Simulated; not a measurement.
# Ag(111) / 5.0 Å vacuum / Ag(111): how fine must the k-mesh be?

A convergence test of the meshes for Ag(111) / 5.0 Å vacuum / Ag(111).

Calculated with an electronic-structure code; plane-wave DFT, PBE, PAW files; density and current solved under bias between two reservoirs (Landauer), atoms on ideal sites.

## (1) Starting point

The cell holds 22 atoms: 22 Ag. Cell: a = 2.889 Å, b = 2.889 Å, c = 66.183 Å, α = 90.0°, β = 90.0°, γ = 120.0°. It derives from Ag. Regions: left lead, 11 atoms (11 Ag); right lead, 11 atoms (11 Ag). Vacuum lies along c.

## (2) Transmission mesh of span 12 Å

This rung takes 4×4 points for the density and 6×6 for the transmission; the ladder names a rung by the width, 12 Å, that the transmission's count times the spacing of lattice rows has to reach. The coarsest rung comes first, to see how wrong a quick look can be.

File input.yaml:

```yaml
crystal:
  lattice:
    - [2.8893797293, 0.0, 0.0]
    - [-1.4446898646, 2.5022762467, 0.0]
    - [0.0, 0.0, 66.1833733993]
  atoms:
    - { symbol: Ag, position: [0.0, 0.0, 0.1057667453] }
    - { symbol: Ag, position: [0.3333333333, 0.6666666667, 0.141412687] }
    - { symbol: Ag, position: [0.6666666667, 0.3333333333, 0.1770586287] }
    - { symbol: Ag, position: [0.0, 0.0, 0.2127045705] }
    - { symbol: Ag, position: [0.3333333333, 0.6666666667, 0.2483505122] }
    - { symbol: Ag, position: [0.6666666667, 0.3333333333, 0.2839964539] }
    - { symbol: Ag, position: [0.0, 0.0, 0.3196423956] }
    - { symbol: Ag, position: [0.3333333333, 0.6666666667, 0.3552883373] }
    - { symbol: Ag, position: [0.6666666667, 0.3333333333, 0.390934279] }
    - { symbol: Ag, position: [0.0, 0.0, 0.4265802207] }
    - { symbol: Ag, position: [0.3333333333, 0.6666666667, 0.4622261624] }
    - { symbol: Ag, position: [0.0, 0.0, 0.5377738376] }
    - { symbol: Ag, position: [0.3333333333, 0.6666666667, 0.5734197793] }
    - { symbol: Ag, position: [0.6666666667, 0.3333333333, 0.609065721] }
    - { symbol: Ag, position: [0.0, 0.0, 0.6447116627] }
    - { symbol: Ag, position: [0.3333333333, 0.6666666667, 0.6803576044] }
    - { symbol: Ag, position: [0.6666666667, 0.3333333333, 0.7160035461] }
    - { symbol: Ag, position: [0.0, 0.0, 0.7516494878] }
    - { symbol: Ag, position: [0.3333333333, 0.6666666667, 0.7872954295] }
    - { symbol: Ag, position: [0.6666666667, 0.3333333333, 0.8229413713] }
    - { symbol: Ag, position: [0.0, 0.0, 0.858587313] }
    - { symbol: Ag, position: [0.3333333333, 0.6666666667, 0.8942332547] }
kpoints:
  mp_grid: { grid: [4, 4, 1] }
hamiltonian:
  xc: pbe
scf:
  occupations: { method: fermi_dirac, width: 0.1 }
  max_iter: 80
output:
  current_voltage:
    leads: [[4, 5], [15, 16]]
    bias: [0.5]
    kmesh: [6, 6]
    de: 0.036
    electrode_ends: [10, 11]
  write_potential: true
  write_density: true
  volumetric_format: npy
```

The run is started by

```bash
$ dft run input.yaml --threads 4 --pin off --max-ram 15360MiB --backend cpu --events-out ev --progress --plain --runs-dir out
```

Numbers of over 12 decimals in the logs are rounded to 6 here.

What it wrote:

```text
Engine: dft, aarch64-unknown-linux-gnu
Pseudopotentials: kind: paw
Pseudopotential: Ag, paw, valence charge 19, recommended cutoff 420 eV (normal), Ag.paw
Functional definition: PBE
  parameter kappa = 0.804
  parameter beta = 0.066725
  exchange = pbe_x(kappa = kappa, mu = beta*pi^2/3)
  correlation = pbe_c(beta = beta)
Crystal: 22 atoms, lattice volume = 478.508 Å³
Basis set: ecut = 420 eV, 9353 PW (Γ)
Bands: 251, of which v1, the nominal top of the filled ones, is band 209 counted from 1 (208 counted from 0)
Symmetry: 12 space group operations
Space group: P-3m1 (ITA 164), of the structure as read, at distance tolerance 7.8e-5 Å
k-points: 4 of 16
Non-local potential: Ag, projectors of the file, l = 0: 3, l = 1: 2, l = 2: 2, l = 3: 1
PAW form: soft (Blöchl's): semilocal exchange-correlation on the pseudo side does not see the compensation charge
PAW one-centre angular grid: Ag, 590 points (default); XC on 64 Gauss nodes
Initial density: superposition of atomic densities (neutral atoms: chi_scale 0, normalization atom), corrected by the library's trained network
Initial wavefunctions: pseudopotential atomic-orbital guess
Functional: x = pbe(κ = 0.804, μ = 0.219515), c = pbe(β = 0.066725)
SCF iter   1: F=—  HF=-166988.361023 eV  |F-HF|=—  |Δ(HF+E_count)|=         —  Δρ=3.25e-3  dr2=1.87e0  ethr=1.77e-3  ⟨swp⟩=5.0  Hψ=3124  notcnv=0  defer=96
preconditioner: auto → LDOS  [metal: Δε(μ)=0.056 eV  Ē_g=10.458 eV  σ=0.100 eV  W_gap=0.14  n_scr=170 (ndim 8)  ℏωp=26.4 eV  f_vac=0.203  D(μ)=10.18/eV (n_scr^D=40)  β→1.0]
SCF iter   2: F=—  HF=-166988.304601 eV  |F-HF|=—  |Δ(HF+E_count)|=   5.64e-2  Δρ=1.89e-3  dr2=6.25e-2  ethr=4.47e-4  ⟨swp⟩=2.2  Hψ=1213  notcnv=0  defer=90
SCF iter   3: F=—  HF=-166988.297161 eV  |F-HF|=—  |Δ(HF+E_count)|=   7.44e-3  Δρ=1.90e-3  dr2=5.37e-2  ethr=1.50e-5  ⟨swp⟩=2.8  Hψ=1988  notcnv=0  defer=90
SCF iter   4: F=—  HF=-166988.289937 eV  |F-HF|=—  |Δ(HF+E_count)|=   7.22e-3  Δρ=3.26e-4  dr2=1.95e-3  ethr=1.28e-5  ⟨swp⟩=2.8  Hψ=1384  notcnv=0  defer=90
SCF iter   5: F=—  HF=-166988.289793 eV  |F-HF|=—  |Δ(HF+E_count)|=   1.43e-4  Δρ=2.16e-4  dr2=4.26e-4  ethr=4.66e-7  ⟨swp⟩=2.0  Hψ=1582  notcnv=0  defer=90
SCF iter   6: F=—  HF=-166988.289846 eV  |F-HF|=—  |Δ(HF+E_count)|=   5.30e-5  Δρ=5.64e-5  dr2=3.88e-5  ethr=1.02e-7  ⟨swp⟩=2.0  Hψ=1560  notcnv=0  defer=90
SCF iter   7: F=—  HF=-166988.289992 eV  |F-HF|=—  |Δ(HF+E_count)|=   1.46e-4  Δρ=1.36e-5  dr2=2.36e-6  ethr=9.28e-9  ⟨swp⟩=2.0  Hψ=1442  notcnv=0  defer=90
SCF iter   8: F=—  HF=-166988.289992 eV  |F-HF|=—  |Δ(HF+E_count)|=   6.08e-9  Δρ=4.88e-6  dr2=4.06e-7  ethr=5.64e-10  ⟨swp⟩=2.0  Hψ=1415  notcnv=0  defer=90
SCF iter   9: F=-166988.289992 eV  HF=-166988.289992 eV  |F-HF|=3.19e-8  |Δ(HF+E_count)|=   2.43e-8  Δρ=1.45e-6  dr2=4.00e-8  ethr=2.39e-11  ⟨swp⟩=13.8  Hψ=4477  notcnv=0
SCF 1 converged in 9 iterations: F = -166988.289992 eV  dr2 = 4.00e-8
  greatest PAW one-centre occupation: 1.000 electrons in one spin orbital (limit 2), on the Ag atom at site 18 (counted from 0), in its partial waves of l = 0
bias +0 V, iteration  1: dr2 8.08e-2 eV, mean Fermi level 12.7248 eV
bias +0 V, iteration  2: dr2 3.61e-3 eV, mean Fermi level 12.7243 eV
bias +0 V, iteration  3: dr2 7.57e-4 eV, mean Fermi level 12.7263 eV
bias +0 V, iteration  4: dr2 1.36e-4 eV, mean Fermi level 12.7268 eV
bias +0 V, iteration  5: dr2 6.44e-6 eV, mean Fermi level 12.7272 eV
bias +0 V, iteration  6: dr2 4.94e-7 eV, mean Fermi level 12.7274 eV
bias +0 V, iteration  7: dr2 1.12e-7 eV, mean Fermi level 12.7275 eV
bias +0 V, iteration  8: dr2 1.45e-8 eV, mean Fermi level 12.7275 eV
bias +0.5 V, iteration  1: dr2 1.19e2 eV, mean Fermi level 12.7480 eV
bias +0.5 V, iteration  2: dr2 2.04e1 eV, mean Fermi level 12.7261 eV
bias +0.5 V, iteration  3: dr2 7.09e-2 eV, mean Fermi level 12.7243 eV
bias +0.5 V, iteration  4: dr2 5.66e-3 eV, mean Fermi level 12.7240 eV
bias +0.5 V, iteration  5: dr2 1.37e-4 eV, mean Fermi level 12.7242 eV
bias +0.5 V, iteration  6: dr2 9.90e-5 eV, mean Fermi level 12.7246 eV
bias +0.5 V, iteration  7: dr2 3.98e-6 eV, mean Fermi level 12.7245 eV
bias +0.5 V, iteration  8: dr2 3.71e-7 eV, mean Fermi level 12.7246 eV
bias +0.5 V, iteration  9: dr2 4.62e-8 eV, mean Fermi level 12.7246 eV
transmission: 22 of 203 steps passed
transmission: 43 of 203 steps passed
[...]
transmission: 203 of 203 steps passed
WARN: The output density's exchange-correlation potential varies sharply where the density is thin. Do not read a vacuum level from v_tot or v_xc, or from such a field of the output density. On a cell that repeats whose density bears no net charge and no dipole along the vacuum's axis use v_es (v_loc + v_h of the components); under efield.dipole_correction with no amplitude use v_es + v_field, which holds any externa [...]
SCF converged after 9 iterations
Free energy (F): -166988.289992 eV
Harris-Foulkes:  -166988.289992 eV  (|F-HF|=3.19e-8)
Internal energy: -166987.951588 eV  (E = F + TS)
E sigma→0 (E₀):  -166988.120790 eV
Entropy (-TS):   -0.338405 eV (-15.382 meV/atom)
Fermi energy:    12.725677 eV
--- Per-component energies (eV) ---
  E_band       = -7104.576165
  E_kinetic    = 11606.008760
  E_local      = -670066.580880  (includes V_loc(G=0)·N_el)
  E_nonlocal   = 1760.196288
  E_hartree    = 331908.852793
  E_xc         = -4067.956451
  E_vxc        = -5168.870095  (∫ρ·V_xc dr)
  E_paw        = -85844.197535  (= ΣΔE_a)
  E_vpaw       = -9053.065597  (= ΣTr[D̂ρ^β])
  E_aug_tail   = 0.007192  (compensation charges beyond the density's cutoff)
  E_ewald      = 247715.718247
  E_smearing   = -0.338405  (= −TS)
  E_closure    = -0.000000  (closes the sum)
  Σ components = -166988.289992   (vs F -166988.289992, Δ=0.00e0)
--- Band table (eV) ---
  k-point 0: bands = [... 205 lower, 9.6037, 9.6228, 9.6228, 9.6228, 9.6228, 9.6900, 9.6900, 9.6900, ... 38 higher]
  k-point 1: bands = [... 205 lower, 9.7362, 9.7501, 9.7501, 10.3223, 10.3579, 11.0456, 11.0948, 11.8624, ... 38 higher]
  k-point 2: bands = [... 205 lower, 13.2577, 13.5115, 13.5165, 13.7141, 13.7202, 13.8714, 13.8786, 13.9985, ... 38 higher]
  k-point 3: bands = [... 205 lower, 12.7007, 13.0983, 13.1191, 13.6593, 13.6919, 14.3340, 14.3817, 15.1117, ... 38 higher]
--- Current–voltage curve ---
  leads      : [4, 5] from 7.00 to 30.59 and [15, 16] from 35.59 to 59.18 Å, reservoirs outside 22.01 and 44.17
  electrodes : end at 30.59 and 35.59 Å
  density    : 260 bands, filled at a thermal energy of 1.000e-1 eV; current at 300 K
  bias (V)   current (A)   every other point   every other energy   edges, levels   drop (V)   electrons moved   misfit (meV)   iterations
        +0      0.0000e0            0.0000e0             0.0000e0        0.0000e0     +0.000            0.00e0           34.1   8
      +0.5     2.3731e-6           1.1127e-6            2.3732e-6      9.8028e-12     +0.486           5.95e-3           44.1   9
  At 0 V the conductance is 4.9342e-6 S, 6.8245e13 S/m².
```

Wall time 99 s (4 threads of Arm Neoverse V1, shared host); peak memory 2.7 GiB; 6 min of CPU time.

In the SCF lines HF is the Harris–Foulkes energy and dr2 the Hartree energy of the density residual, in eV; the loop may stop once dr2 is under the threshold and the program's other checks hold. Hψ counts applications of the Hamiltonian.

The run finished; it serves as a test, and its numbers are not taken as the result.

## (3) Transmission mesh of span 25 Å

This rung takes 8×8 points for the density and 10×10 for the transmission; the ladder names a rung by the width, 25 Å, that the transmission's count times the spacing of lattice rows has to reach.

Changes to input.yaml since step 2:

```diff
@@ -29,3 +29,3 @@
 kpoints:
-  mp_grid: { grid: [4, 4, 1] }
+  mp_grid: { grid: [8, 8, 1] }
 hamiltonian:
@@ -39,3 +39,3 @@
     bias: [0.5]
-    kmesh: [6, 6]
+    kmesh: [10, 10]
     de: 0.036
```

What it wrote:

```text
[...]
Crystal: 22 atoms, lattice volume = 478.508 Å³
Basis set: ecut = 420 eV, 9353 PW (Γ)
Bands: 251, of which v1, the nominal top of the filled ones, is band 209 counted from 1 (208 counted from 0)
Symmetry: 12 space group operations
[...]
k-points: 10 of 64
[...]
SCF iter   1: F=—  HF=-166990.476924 eV  |F-HF|=—  |Δ(HF+E_count)|=         —  Δρ=1.79e-3  dr2=6.75e-1  ethr=1.77e-3  ⟨swp⟩=5.2  Hψ=8103  notcnv=0  defer=230
[...]
SCF iter   8: F=-166990.452658 eV  HF=-166990.452658 eV  |F-HF|=4.60e-9  |Δ(HF+E_count)|=   5.70e-9  Δρ=9.08e-7  dr2=8.56e-9  ethr=2.39e-11  ⟨swp⟩=2.9  Hψ=5324  notcnv=0
SCF 1 converged in 8 iterations: F = -166990.452658 eV  dr2 = 8.56e-9
[...]
bias +0 V, iteration  1: dr2 4.50e-2 eV, mean Fermi level 12.6552 eV
bias +0 V, iteration  2: dr2 2.48e-3 eV, mean Fermi level 12.6501 eV
bias +0 V, iteration  3: dr2 4.18e-4 eV, mean Fermi level 12.6539 eV
bias +0 V, iteration  4: dr2 1.25e-5 eV, mean Fermi level 12.6540 eV
bias +0 V, iteration  5: dr2 1.25e-6 eV, mean Fermi level 12.6545 eV
bias +0 V, iteration  6: dr2 9.56e-8 eV, mean Fermi level 12.6548 eV
bias +0.5 V, iteration  1: dr2 7.58e1 eV, mean Fermi level 12.6820 eV
bias +0.5 V, iteration  2: dr2 8.60e0 eV, mean Fermi level 12.6554 eV
bias +0.5 V, iteration  3: dr2 3.10e-1 eV, mean Fermi level 12.6555 eV
bias +0.5 V, iteration  4: dr2 1.89e-3 eV, mean Fermi level 12.6543 eV
bias +0.5 V, iteration  5: dr2 2.65e-5 eV, mean Fermi level 12.6538 eV
bias +0.5 V, iteration  6: dr2 1.23e-5 eV, mean Fermi level 12.6538 eV
bias +0.5 V, iteration  7: dr2 2.10e-6 eV, mean Fermi level 12.6538 eV
bias +0.5 V, iteration  8: dr2 9.28e-8 eV, mean Fermi level 12.6538 eV
transmission: 43 of 406 steps passed
transmission: 87 of 406 steps passed
[...]
transmission: 406 of 406 steps passed
[...]
SCF converged after 8 iterations
Free energy (F): -166990.452658 eV
[...]
Internal energy: -166990.200722 eV  (E = F + TS)
E sigma→0 (E₀):  -166990.326690 eV
Entropy (-TS):   -0.251937 eV (-11.452 meV/atom)
Fermi energy:    12.646312 eV
[...]
--- Band table (eV; the first three rows and the last of 10) ---
  k-point 0: bands = [... 205 lower, 9.6295, 9.6498, 9.6498, 9.6498, 9.6498, 9.7201, 9.7201, 9.7201, ... 38 higher]
  k-point 1: bands = [... 205 lower, 9.5886, 9.6674, 9.6674, 9.7397, 9.7397, 10.0083, 10.0481, 10.6240, ... 38 higher]
  k-point 2: bands = [... 205 lower, 9.7697, 9.7801, 9.7802, 10.3562, 10.3916, 11.0783, 11.1271, 11.8925, ... 38 higher]
  k-point 9: bands = [... 205 lower, 14.9932, 15.1232, 15.1285, 15.3115, 15.3199, 15.5486, 15.5562, 15.8144, ... 38 higher]
--- Current–voltage curve ---
[...]
electrodes : end at 30.59 and 35.59 Å
  density    : 265 bands, filled at a thermal energy of 1.000e-1 eV; current at 300 K
[...]
+0.5     2.4914e-6           1.9787e-6            2.4912e-6        0.0000e0     +0.474           7.06e-3           45.7   8
  At 0 V the conductance is 5.6276e-6 S, 7.7837e13 S/m².
```

It took 3.3 min on 4 threads; peak memory 3.6 GiB.

The run finished; it serves as a test, and its numbers are not taken as the result.

(Continued in part 2 of 2.)

[Logs are printed without paths, hosts, clocks, repeated set-up lines and the standing remarks that a program may print on its own settings, such as how far it seeks lower states.]

[Hosts, paths, dates, database ids (printed as entryN), source tags and the programs' standing remarks are cut or masked in the printed files.]
